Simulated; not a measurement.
Records of electronic-structure calculations.

```json
{"subject": "Arsenene bilayer (AA') in a perpendicular field", "lattice_ang": [[3.569, -0.0, 0.0], [-1.7845, 3.0908, 0.0], [0.0, 0.0, 24.6406]], "atoms": [["As", 0.6667, 0.3333, 0.3653], ["As", 0.3333, 0.6667, 0.422], ["As", 0.3333, 0.6667, 0.578], ["As", 0.6667, 0.3333, 0.6347]], "method": "plane-wave DFT, PBE-D3(BJ), built-in PAW (and 1 further level or step)", "program": "unnamed code", "settings_of_one_run": "cutoff 420 eV, 18×18×1 k-mesh, smearing width 0.02585 eV, 2 layers, stack arsenene bilayer (AA'), PAW set soft 2", "cost": "12 runs, 4.2 min in all on 4 threads of Intel Xeon at 2.70GHz, shared host (the runs of this entry)", "notes": "The program’s warnings: xc potential rough in thin density. Semilocal functionals give gaps that are too small, and excitons are not included. Spin-orbit coupling is left out.", "results": {"gap_without_field": "1.27 eV", "ionisation_energy_upper_face": "5.26 eV", "electron_affinity_upper_face": "3.98 eV", "equivalent_conductor_thickness_atoms_held": "8.18 Å"}}
```

[Logs are printed without paths, hosts, clocks, repeated set-up lines and the standing remarks that a program may print on its own settings, such as how far it seeks lower states.]

[Hosts, paths, dates, database ids (printed as entryN), source tags and the programs' standing remarks are cut or masked in the printed files.]

[Maps of the electrostatic potential energy from the program leave out the sawtooth potential of an applied field or a dipole correction, so their vacuum need not be flat; planar profiles and work functions include it.]
